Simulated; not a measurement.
**What BeTe (model cell, started as NiAs type) distorts into**

Aim: this structure of BeTe (model cell, started as NiAs type) is to be tested for unstable modes, and one is followed downhill.

Calculated with an electronic-structure code; DFT PBEsol, scalar-relativistic, plane waves, PAW; PAW set soft_1.

The structure was built from a prototype and need not be the compound's stable phase.

### Step 1. Set-up

It takes space group P6_3/mmc (No. 194, hexagonal). The conventional cell has a = 3.804 Å, b = 3.804 Å, c = 5.971 Å, α = 90.00°, β = 90.00°, γ = 120.00°. Nearest to Be lie 6 Te at 2.66 Å. Te has 6 Be at 2.66 Å nearest. Farther neighbours and most contacts between anions are not listed.

Structure file:

```cif
data_structure
_symmetry_space_group_name_H-M 'P6_3/mmc'
_symmetry_Int_Tables_number 194
_cell_length_a 3.8042
_cell_length_b 3.8042
_cell_length_c 5.9706
_cell_angle_alpha 90.000
_cell_angle_beta 90.000
_cell_angle_gamma 120.000
_cell_volume 74.83
loop_
_atom_site_label
_atom_site_type_symbol
_atom_site_symmetry_multiplicity
_atom_site_Wyckoff_symbol
_atom_site_fract_x
_atom_site_fract_y
_atom_site_fract_z
_atom_site_occupancy
Be1 Be 2 a 0.00000 0.00000 0.00000 1
Te1 Te 2 c 0.33333 0.66667 0.25000 1
```

### Step 2. Phonons on a q mesh

The cell comes from relaxations at this level that are not shown. Stability and thermal properties need the whole zone. Linear response on a 3×3×2 q mesh gives force constants as far as a supercell of that size would.

input.yaml

```yaml
crystal:
  lattice:
    - [3.8041549245, 3.0095e-06, 0.0]
    - [-1.9020800686, 3.2944932997, 0.0]
    - [0.0, 0.0, 5.9705706209]
  atoms:
    - { symbol: Be, position: [0.0, 0.0, 0.0] }
    - { symbol: Be, position: [0.0, 0.0, 0.5] }
    - { symbol: Te, position: [0.3333333333, 0.6666666667, 0.25] }
    - { symbol: Te, position: [0.6666666667, 0.3333333333, 0.75] }
kpoints:
  mp_grid: { grid: [12, 12, 8] }
hamiltonian:
  xc: pbesol
  pseudopotentials: { kind: paw, paw: { folder: soft_1 }, xc_functional: pbe }
scf:
  occupations: { method: methfessel_paxton, width: 0.2 }
output:
  eigenvalues: true
phonons:
  method: dfpt
  qmesh: [3, 3, 2]
  temperatures: { t_max: 1000, t_step: 50 }
  qpath:
    path:
      - [[0.0, 0.0, 0.0], [0.5, 0.0, 0.0], [0.33333333, 0.33333333, 0.0], [0.0, 0.0, 0.0], [0.0, 0.0, 0.5], [0.5, 0.0, 0.5], [0.33333333, 0.33333333, 0.5], [0.0, 0.0, 0.5]]
      - [[0.5, 0.0, 0.5], [0.5, 0.0, 0.0]]
      - [[0.33333333, 0.33333333, 0.5], [0.33333333, 0.33333333, 0.0]]
    npoints: 10
```

The run is started by

```sh
$ dft run input.yaml --threads 4 --pin off --max-ram 10240MiB --backend cpu --events-out ev --progress --plain --runs-dir out
```

Numbers of over 12 decimals in the logs are rounded to 6 here.

The log of the run:

```text
Warning: phonons: the dynamical matrix that this run interpolates holds no multipole term above the dipole-dipole one, and a site of this crystal is no centre of inversion, so its interpolated transverse optical and acoustic branches and sound speeds can stay off near Gamma, and the density of states and the thermodynamics with them. What a run solves at a wave vector of phonons.qpoints, Gamma apart, where the deck admits one, is free of this, and under fd what a larger phonons.supercell samples
Engine: dft, aarch64-unknown-linux-gnu
Pseudopotentials: kind: paw
Pseudopotential: Be, paw, valence charge 2, recommended cutoff 420 eV (normal), soft_1/Be.paw
Pseudopotential: Te, paw, valence charge 16, recommended cutoff 420 eV (normal), soft_1/Te.paw
Functional definition: PBEsol
  exchange = pbesol_x
  correlation = pbesol_c
Crystal: 4 atoms, lattice volume = 74.828 Å³
Basis set: ecut = 420 eV, 1459 PW (Γ), exchange–correlation on 54×54×80 points (8 copies of the dense FFT grid, shifted against one another)
Bands: 22, of which v1, the nominal top of the filled ones, is band 18 counted from 1 (17 counted from 0)
Symmetry: 24 space group operations
k-points: 95 of 1152
Non-local potential: Be, projectors of the file, l = 0: 2, l = 1: 2, l = 2: 1
Non-local potential: Te, projectors of the file, l = 0: 2, l = 1: 2, l = 2: 2, l = 3: 1
PAW form: soft (Blöchl's): semilocal exchange-correlation on the pseudo side does not see the compensation charge
PAW frozen core: Be, regenerated for the run's functional, and the local potential with it (the file was generated under x = pbe(κ = 0.804, μ = 0.219515), c = pbe(β = 0.066725))
PAW frozen core: Te, regenerated for the run's functional, and the local potential with it (the file was generated under x = pbe(κ = 0.804, μ = 0.219515), c = pbe(β = 0.066725))
PAW one-centre angular grid: Be, 110 points (default); XC on 64 Gauss nodes
PAW one-centre angular grid: Te, 590 points (default); XC on 64 Gauss nodes
Initial density: superposition of atomic densities (chi_scale 0.1, normalization cell, long waves kept (reshape's long-wave potential 0.00 eV rms))
Initial wavefunctions: pseudopotential atomic-orbital guess
Functional: x = pbesol(κ = 0.804, μ = 0.123457), c = pbesol(β = 0.046)
SCF iter   1: F=—  HF=-13983.629947 eV  |F-HF|=—  |Δ(HF+E_count)|=         —  Δρ=1.83e-2  dr2=2.05e-1  ethr=3.10e-3  ⟨swp⟩=6.4  Hψ=10515  notcnv=0
preconditioner: auto → Kerker (q_TF=auto, 2.415 Å⁻¹)  [metal: Δε(μ)=0.069 eV  Ē_g=8.395 eV  σ=0.200 eV  W_gap=0.27  n_scr=22 (ndim 8)  ℏωp=17.2 eV  f_vac=0.000  D(μ)=0.71/eV (n_scr^D=2)]
SCF iter   2: F=—  HF=-13983.607744 eV  |F-HF|=—  |Δ(HF+E_count)|=   2.22e-2  S|Δr|=    0.00e0  Δρ=1.15e-2  dr2=9.05e-2  ethr=5.70e-4  ⟨swp⟩=1.0  Hψ=2850  notcnv=0
SCF iter   3: F=—  HF=-13983.591328 eV  |F-HF|=—  |Δ(HF+E_count)|=   1.64e-2  S|Δr|=    0.00e0  Δρ=1.86e-3  dr2=4.40e-3  ethr=2.51e-4  ⟨swp⟩=2.1  Hψ=2425  notcnv=0
SCF iter   4: F=—  HF=-13983.591113 eV  |F-HF|=—  |Δ(HF+E_count)|=   2.15e-4  S|Δr|=    0.00e0  Δρ=4.79e-4  dr2=2.10e-4  ethr=1.22e-5  ⟨swp⟩=2.0  Hψ=2823  notcnv=0
SCF iter   5: F=—  HF=-13983.591157 eV  |F-HF|=—  |Δ(HF+E_count)|=   4.39e-5  S|Δr|=    0.00e0  Δρ=1.19e-4  dr2=1.02e-5  ethr=5.85e-7  ⟨swp⟩=2.9  Hψ=3921  notcnv=0
SCF iter   6: F=—  HF=-13983.591155 eV  |F-HF|=—  |Δ(HF+E_count)|=   2.21e-6  S|Δr|=    0.00e0  Δρ=3.30e-5  dr2=8.96e-7  ethr=2.84e-8  ⟨swp⟩=2.0  Hψ=3794  notcnv=0
SCF iter   7: F=—  HF=-13983.591155 eV  |F-HF|=—  |Δ(HF+E_count)|=   1.34e-7  S|Δr|=    0.00e0  Δρ=7.38e-6  dr2=3.28e-8  ethr=2.49e-9  ⟨swp⟩=2.0  Hψ=3807  notcnv=0
SCF iter   8: F=—  HF=-13983.591155 eV  |F-HF|=—  |Δ(HF+E_count)|=   1.72e-9  S|Δr|=    0.00e0  Δρ=1.08e-6  dr2=1.11e-9  ethr=9.11e-11  ⟨swp⟩=1.7  Hψ=2453  notcnv=0
SCF iter   9: F=—  HF=-13983.591155 eV  |F-HF|=—  |Δ(HF+E_count)|=  1.46e-10  S|Δr|=    0.00e0  Δρ=2.14e-7  dr2=4.45e-11  ethr=3.09e-12  ⟨swp⟩=2.2  Hψ=3004  notcnv=0
SCF iter  10: F=-13983.591155 eV  HF=-13983.591155 eV  |F-HF|=3.64e-12  |Δ(HF+E_count)|=  1.09e-11  S|Δr|=    0.00e0  Δρ=3.27e-8  dr2=1.10e-12  ethr=1.00e-12  ⟨swp⟩=6.1  Hψ=9177  notcnv=0
SCF 1 converged in 10 iterations: F = -13983.591155 eV  dr2 = 1.10e-12
  greatest PAW one-centre occupation: 0.998 electrons in one spin orbital (limit 2), on the Te atom at site 3 (counted from 0), in its partial waves of l = 2
Initial density: read from a saved state, or passed on in memory by an earlier SCF of this step, an earlier step, the calling program or the single point that the run made first
iter 1 solved again at ethr=2.86e-7 eV; its pass at ethr=3.10e-3 eV (dr2=1.03e-4 eV) is discarded
SCF iter   1: F=—  HF=-13983.591157 eV  |F-HF|=—  |Δ(HF+E_count)|=         —  Δρ=1.37e-6  dr2=7.20e-10  ethr=2.86e-7  ⟨swp⟩=3.1  Hψ=16141  notcnv=0
eigensolver tolerance schedule: the retry pair's looser diagonalisation over-reported the residual by 142860.59 of it (diagonalisation noise at an unbounded share of the residual, at the tolerance the schedule requests for it); recorded, not acted on — ethr = c·dr2/N_el stays at c = 1.0e-1
preconditioner: auto → Kerker (q_TF=auto, 2.415 Å⁻¹)  [metal: Δε(μ)=0.042 eV  Ē_g=8.434 eV  σ=0.200 eV  W_gap=0.17  n_scr=22 (ndim 8)  ℏωp=17.2 eV  f_vac=0.000  D(μ)=0.66/eV (n_scr^D=2)]
SCF iter   2: F=—  HF=-13983.591155 eV  |F-HF|=—  |Δ(HF+E_count)|=   1.75e-6  S|Δr|=    0.00e0  Δρ=6.70e-7  dr2=1.47e-10  ethr=2.00e-12  ⟨swp⟩=4.0  Hψ=6127  notcnv=0
SCF iter   3: F=—  HF=-13983.591155 eV  |F-HF|=—  |Δ(HF+E_count)|=  6.91e-11  S|Δr|=    0.00e0  Δρ=4.37e-7  dr2=6.60e-11  ethr=1.00e-12  ⟨swp⟩=1.0  Hψ=2090  notcnv=0
SCF iter   4: F=—  HF=-13983.591155 eV  |F-HF|=—  |Δ(HF+E_count)|=  2.18e-11  S|Δr|=    0.00e0  Δρ=2.59e-7  dr2=2.53e-11  ethr=1.00e-12  ⟨swp⟩=1.0  Hψ=2090  notcnv=0
SCF iter   5: F=-13983.591155 eV  HF=-13983.591155 eV  |F-HF|=3.64e-12  |Δ(HF+E_count)|=  2.00e-11  S|Δr|=    0.00e0  Δρ=1.44e-7  dr2=8.09e-12  ethr=1.00e-12  ⟨swp⟩=2.4  Hψ=4691  notcnv=0
SCF 2 converged in 5 iterations: F = -13983.591155 eV  dr2 = 8.09e-12
phonons: the bands overlap, so this run is a metal and interpolates without the dipole-dipole term. If the crystal is really an insulator or semiconductor, its LO-TO splitting is missing
NSCF: frozen V_eff on 95 k-points
NSCF: frozen V_eff on 580 k-points
DFPT response loops at q = (0, 0, 0) (fractional): preconditioner auto → Kerker (q_TF=auto, 2.415 Å⁻¹) (partly filled bands, converged f_vac=0.000); β = 1.00, the filter's whole step (`scf.mixing.beta` (0.50) is not read by the response loops under this deck's `scf.mixing.preconditioner`; to damp them name `kerker` or `kerker_dos`, under which they read `scf.mixing.beta`, and type it under 1.00, their step now; both keys bind the ground state too); Broyden in place of MSR1
NSCF: frozen V_eff on 1160 k-points
DFPT response loops at q = (0, 0, -0.5) (fractional): mixed as the last ones told, above
NSCF: frozen V_eff on 2304 k-points
DFPT response loops at q = (0, 0.333333, 0) (fractional): mixed as the last ones told, above
NSCF: frozen V_eff on 2304 k-points
DFPT response loops at q = (0, 0.333333, -0.5) (fractional): mixed as the last ones told, above
NSCF: frozen V_eff on 2304 k-points
DFPT response loops at q = (0.333333, 0.333333, 0) (fractional): mixed as the last ones told, above
NSCF: frozen V_eff on 2304 k-points
DFPT response loops at q = (0.333333, 0.333333, -0.5) (fractional): mixed as the last ones told, above
SCF converged after 10 iterations
Stability not checked: this state was not tested for a lower state beside it, because cold or Methfessel-Paxton smearing, or corrected tetrahedra, fill the levels in a way that the test cannot read (fill_not_monotonic; see scf.lower_state_search)
Free energy (F): -13983.591155 eV
Harris-Foulkes:  -13983.591155 eV  (|F-HF|=3.64e-12)
Internal energy: -13983.591475 eV  (E = F + TS)
E sigma→0 (E₀):  -13983.591235 eV
Entropy (-TS):   0.000321 eV (0.080 meV/atom)
Fermi energy:    10.300868 eV
--- Per-component energies (eV) ---
  E_band       = -450.370154
  E_kinetic    = 384.539474
  E_local      = -3078.729048  (includes V_loc(G=0)·N_el)
  E_nonlocal   = 145.547060
  E_hartree    = 1571.751647
  E_xc         = -282.689724
  E_vxc        = -244.493642  (∫ρ·V_xc dr)
  E_paw        = -9303.163345  (= ΣΔE_a)
  E_vpaw       = -800.737450  (= ΣTr[D̂ρ^β])
  E_aug_tail   = 0.000163  (compensation charges beyond the density's cutoff)
  E_ewald      = -3421.616387
  E_core_change = 0.768685  (= ΣΔE_core)
  E_smearing   = 0.000321  (= −TS)
  E_closure    = 0.000000  (closes the sum)
  Σ components = -13983.591155   (vs F -13983.591155, Δ=0.00e0)
--- Band table (eV; the first three rows and the last of 95) ---
  k-point 0: bands = [... 14 lower, 9.5205, 9.7648, 9.7648, 10.6962, 12.5532, 12.8174, 13.9520, 13.9520]
  k-point 1: bands = [... 14 lower, 9.5411, 9.7705, 9.7705, 10.1788, 12.5844, 12.9392, 13.8721, 13.8721]
  k-point 2: bands = [... 14 lower, 9.5966, 9.5966, 9.7796, 9.7796, 12.6723, 13.0514, 13.7140, 13.7140]
  k-point 94: bands = [... 14 lower, 4.6991, 4.6991, 9.9402, 9.9402, 12.4950, 12.4950, 12.9194, 12.9194]
--- Phonons (Γ-DFPT): 4 representative perturbations + reference (Σ response iterations 13) ---
  ASR residual: 6.522e-5 → 0.000e0 eV/Å²; symmetrization residual: 5.862e-7 eV/Å²
  ASR residual per site (eV/Å²): 6.52e-5 6.52e-5 2.63e-5 2.63e-5
  Γ frequencies (cm⁻¹): -177.71 0.00 0.00 0.00 82.80 82.80 105.29 105.29 148.76 230.36 230.36 379.37
--- Phonons (arbitrary-q DFPT): 6 irreducible q on the 3×3×2 mesh ---
  q = [0.0000, 0.0000, 0.0000] (star 1, of the zone-centre solve; hermiticity 1.23e-7, symmetrization 5.16e-8): -177.71 -0.00 -0.00 0.00 82.80 82.80 105.29 105.29 148.76 230.36 230.36 379.37
  q = [0.0000, 0.0000, -0.5000] (star 1, 4 solved perturbations in 1176 linear systems a pass and spin channel, the states on 580 of 1152 k-point pairs; hermiticity 5.59e-8, symmetrization 3.01e-8): 38.04 38.04 38.04 38.04 107.97 107.97 223.58 223.58 223.58 223.58 314.22 314.22
  q = [0.0000, 0.3333, 0.0000] (star 6, 6 solved perturbations in 4758 linear systems a pass and spin channel, the states on 1152 of 1152 k-point pairs; hermiticity 2.47e-7, symmetrization 6.60e-8): -138.42 51.65 55.40 71.98 87.13 120.06 126.69 203.00 203.48 213.51 219.99 378.04
  q = [0.0000, 0.3333, -0.5000] (star 6, 6 solved perturbations in 4758 linear systems a pass and spin channel, the states on 1152 of 1152 k-point pairs; hermiticity 4.35e-7, symmetrization 1.46e-7): 62.05 62.05 83.35 83.35 97.33 97.33 166.72 166.72 207.91 207.91 281.06 281.06
  q = [0.3333, 0.3333, 0.0000] (star 2, 4 solved perturbations in 2239 linear systems a pass and spin channel, the states on 1152 of 1152 k-point pairs; hermiticity 5.64e-7, symmetrization 7.27e-8): -115.51 -71.50 94.61 94.61 131.94 131.94 138.16 166.56 229.48 229.48 254.13 254.13
  q = [0.3333, 0.3333, -0.5000] (star 2, 4 solved perturbations in 2239 linear systems a pass and spin channel, the states on 1152 of 1152 k-point pairs; hermiticity 6.19e-7, symmetrization 4.00e-8): -58.16 -58.16 60.55 60.55 124.46 124.46 153.11 153.11 196.92 196.92 331.22 331.22
  sum rule: each row above includes the acoustic sum rule's correction from the zone centre's row sums; it moved no ω² by more than (1.40 cm⁻¹)²
  mesh force constants: q→R imaginary residual 0.00e0; ASR residual 6.522e-5 → 0.000e0 eV/Å²; symmetrization residual 7.105e-15 eV/Å²
  interpolated dispersion: 93 rows × 12 modes
  density of states and harmonic sums: on the 21×21×12 q-mesh, interpolated from the force constants of a 3×3×2 supercell (no non-analytic term)
  largest difference from the sums on the solved wave vectors: F 2.04e-2 eV, S 3.75e-5 and C_V 1.71e-5 eV/K
  zero-point energy: 0.106542 eV/cell   skipped modes (ω ≤ 0): 393, of them read as no rigid motion or as one in doubt: 390 (1.198e0 modes/cell left out, lowest -177.71 cm⁻¹)   left out of the sums: 9.99e-2 of the cell's modes: C_V's classical limit lies that fraction below 3 k_B per atom; for a crystal, a wire or a layer, F and S can be off by more, and a phonons.interpolated_qmesh denser along its periods is the remedy for the sampling
```

Elapsed: 12 min, on 4 threads of Arm Neoverse V1, shared host; peak memory 4.4 GiB.

Numbers from this step:

```yaml
volume_per_atom: 18.71 Å³
gap_on_the_k_mesh: 0 eV
sum_rule_residual_before_enforcement: 6.52e-5 eV/Å²
lowest_frequency_on_the_path: -177.7 cm⁻¹
point_group: 6/mmm
highest_frequency_on_the_path_or_at_a_solved_wavevector: 400 cm⁻¹
highest_optical_mode_at_the_zone_centre_no_lo_to_term: 379.4 cm⁻¹
lowest_optical_zone_centre_mode: -177.7 cm⁻¹
lowest_mode_on_the_q_mesh_acoustic_modes_at_gamma_apart: -177.7 cm⁻¹
```

Frequencies (cm⁻¹) solved at each irreducible wavevector; negative means imaginary. Frequencies by wavevector, by row:

| q in reciprocal lattice units | star | mode 1 | mode 2 | mode 3 | mode 4 | mode 10 | mode 11 | mode 12 |
| --- | --- | --- | --- | --- | --- | --- | --- | --- |
| 0 0 0 | 1 | -177.7 | 0 | 0 | 0 | 230.4 | 230.4 | 379.4 |
| 0 0 -0.5 | 1 | 38 | 38 | 38 | 38 | 223.6 | 314.2 | 314.2 |
| 0 0.3333 0 | 6 | -138.4 | 51.6 | 55.4 | 72 | 213.5 | 220 | 378 |
| 0 0.3333 -0.5 | 6 | 62 | 62 | 83.3 | 83.3 | 207.9 | 281.1 | 281.1 |
| 0.3333 0.3333 0 | 2 | -115.5 | -71.5 | 94.6 | 94.6 | 229.5 | 254.1 | 254.1 |
| 0.3333 0.3333 -0.5 | 2 | -58.2 | -58.2 | 60.5 | 60.5 | 196.9 | 331.2 | 331.2 |

Interpolated from a 3×3×2 q mesh. Phonon branches along the path, in cm⁻¹:

| point | branch 1 | branch 2 | branch 3 | branch 4 | branch 9 | branch 10 | branch 11 | branch 12 |
| --- | --- | --- | --- | --- | --- | --- | --- | --- |
| Γ | -178 | 0 | 0 | 0 | 149 | 230 | 230 | 379 |
| halfway | -148 | 39 | 48 | 84 | 177 | 229 | 270 | 349 |
| M | -134 | -66 | 44 | 59 | 190 | 228 | 228 | 400 |
| halfway | -124 | -70 | 82 | 96 | 199 | 227 | 229 | 354 |
| K | -116 | -72 | 95 | 95 | 230 | 230 | 254 | 254 |
| halfway | -140 | 42 | 46 | 82 | 192 | 210 | 286 | 337 |
| Γ | -178 | 0 | 0 | 0 | 149 | 230 | 230 | 379 |
| halfway | 25 | 25 | 49 | 49 | 169 | 235 | 235 | 374 |
| A | 38 | 38 | 38 | 38 | 224 | 224 | 314 | 314 |
| halfway | 70 | 70 | 70 | 70 | 211 | 211 | 272 | 272 |
| L | -71 | -71 | 72 | 72 | 208 | 208 | 296 | 296 |
| halfway | -62 | -62 | 65 | 65 | 200 | 200 | 316 | 316 |
| H | -58 | -58 | 61 | 61 | 197 | 197 | 331 | 331 |
| halfway | 64 | 64 | 77 | 77 | 203 | 203 | 281 | 281 |
| A | 38 | 38 | 38 | 38 | 224 | 224 | 314 | 314 |
| jump to L | -71 | -71 | 72 | 72 | 208 | 208 | 296 | 296 |
| halfway | -96 | -69 | 71 | 76 | 194 | 223 | 239 | 370 |
| M | -134 | -66 | 44 | 59 | 190 | 228 | 228 | 400 |
| jump to H | -58 | -58 | 61 | 61 | 197 | 197 | 331 | 331 |
| halfway | -99 | -54 | 77 | 77 | 200 | 200 | 304 | 304 |
| K | -116 | -72 | 95 | 95 | 230 | 230 | 254 | 254 |

Symmetry leaves 6 wavevectors to solve. The lowest mode among them, the acoustic zeros apart, lies at Γ and is imaginary, 177.7i cm⁻¹, so the energy falls along it.

### Step 3. The mode frozen in, largest atomic shift 0 Å

The mode followed lies at Γ with frequency 177.7i cm⁻¹, the softest among the wavevectors solved. At small amplitude the distorted cell has space group no. 186 by a symmetry search on the positions. The undistorted cell that holds it gives the zero of energy on the same k mesh.

input.yaml, the sections that differ from step 2:

```yaml
output:
  forces: true
  stress: true
  eigenvalues: true
# crystal, kpoints, hamiltonian, scf: as in step 2
# phonons: removed
```

The log of the run:

```text
[...]
Crystal: 4 atoms, lattice volume = 74.828 Å³
Basis set: ecut = 420 eV, 1459 PW (Γ), exchange–correlation on 54×54×80 points (8 copies of the dense FFT grid, shifted against one another)
Bands: 22, of which v1, the nominal top of the filled ones, is band 18 counted from 1 (17 counted from 0)
Symmetry: 24 space group operations
[...]
k-points: 95 of 1152
[...]
--- Band table (eV; the first three rows and the last of 95) ---
  k-point 0: bands = [... 14 lower, 9.5205, 9.7648, 9.7648, 10.6962, 12.5532, 12.8173, 13.9519, 13.9519]
  k-point 1: bands = [... 14 lower, 9.5411, 9.7705, 9.7705, 10.1787, 12.5844, 12.9392, 13.8721, 13.8721]
  k-point 2: bands = [... 14 lower, 9.5966, 9.5966, 9.7796, 9.7796, 12.6723, 13.0514, 13.7140, 13.7140]
  k-point 94: bands = [... 14 lower, 4.6991, 4.6991, 9.9402, 9.9402, 12.4950, 12.4950, 12.9194, 12.9194]
[key lines of the parts left out:]
SCF converged after 7 iterations
Free energy (F): -13983.591155 eV
Fermi energy:    10.300831 eV
P = ⅓ Tr σ = -0.0023 GPa (-0.023 kbar)
```

Elapsed: 2.1 s, on 4 threads; peak memory 0.39 GiB.

Numbers from this step:

| Quantity | Value |
| --- | --- |
| pressure | -0.002322 GPa |
| energy from the undistorted cell | 0 meV/atom |

The run ends at a pressure of 0.00 GPa.

### Step 4. The mode frozen in, largest atomic shift 0.45 Å

The atoms are moved along the unstable eigenvector, the largest shift by 0.45 Å, with the cell fixed.

input.yaml, the sections that differ from step 3:

```yaml
crystal:
  lattice:
    - [3.8041549245, 3.0095e-06, 0.0]
    - [-1.9020800686, 3.2944932997, 0.0]
    - [0.0, 0.0, 5.9705706209]
  atoms:
    - { symbol: Be, position: [0.0, 0.0, 0.0753696805] }
    - { symbol: Be, position: [0.0, 0.0, 0.5753696805] }
    - { symbol: Te, position: [0.3333333333, 0.6666666667, 0.2446767605] }
    - { symbol: Te, position: [0.6666666667, 0.3333333333, 0.7446767605] }
# kpoints, hamiltonian, scf, output: as in step 3
```

The log of the run:

```text
[...]
Crystal: 4 atoms, lattice volume = 74.828 Å³
Basis set: ecut = 420 eV, 1459 PW (Γ), exchange–correlation on 54×54×80 points (8 copies of the dense FFT grid, shifted against one another)
Bands: 22, of which v1, the nominal top of the filled ones, is band 18 counted from 1 (17 counted from 0)
Symmetry: 12 space group operations
[...]
k-points: 95 of 1152 (time reversal used)
[...]
--- Band table (eV; the first three rows and the last of 95) ---
  k-point 0: bands = [... 14 lower, 9.2626, 9.4412, 9.4412, 11.0894, 12.7391, 12.8867, 13.9435, 13.9435]
  k-point 1: bands = [... 14 lower, 9.2790, 9.4462, 9.4462, 10.4641, 12.7688, 13.0610, 13.8785, 13.8785]
  k-point 2: bands = [... 14 lower, 9.3226, 9.3226, 9.4550, 9.4550, 12.8517, 13.1884, 13.7474, 13.7474]
  k-point 94: bands = [... 14 lower, 4.6290, 4.6290, 9.6433, 9.6433, 12.4223, 12.4223, 13.6066, 13.6066]
[key lines of the parts left out:]
SCF converged after 8 iterations
Free energy (F): -13983.701991 eV
Fermi energy:    10.387189 eV
P = ⅓ Tr σ = 3.9777 GPa (39.777 kbar)
```

Run time: 4 s. Hardware: 4 threads; peak memory 0.45 GiB.

This step gave:

```
pressure                         : 3.978 GPa
energy from the undistorted cell : -27.63 meV/atom
```

The energy, extrapolated to zero smearing, is -27.63 meV/atom against the undistorted cell.

The run ends at a pressure of 3.98 GPa, with forces up to 0.025 eV/Å.

[end of part 1 of 3]

[Logs are printed without paths, hosts, clocks, repeated set-up lines and the standing remarks that a program may print on its own settings, such as how far it seeks lower states.]

[Hosts, paths, dates, database ids (printed as entryN), source tags and the programs' standing remarks are cut or masked in the printed files.]
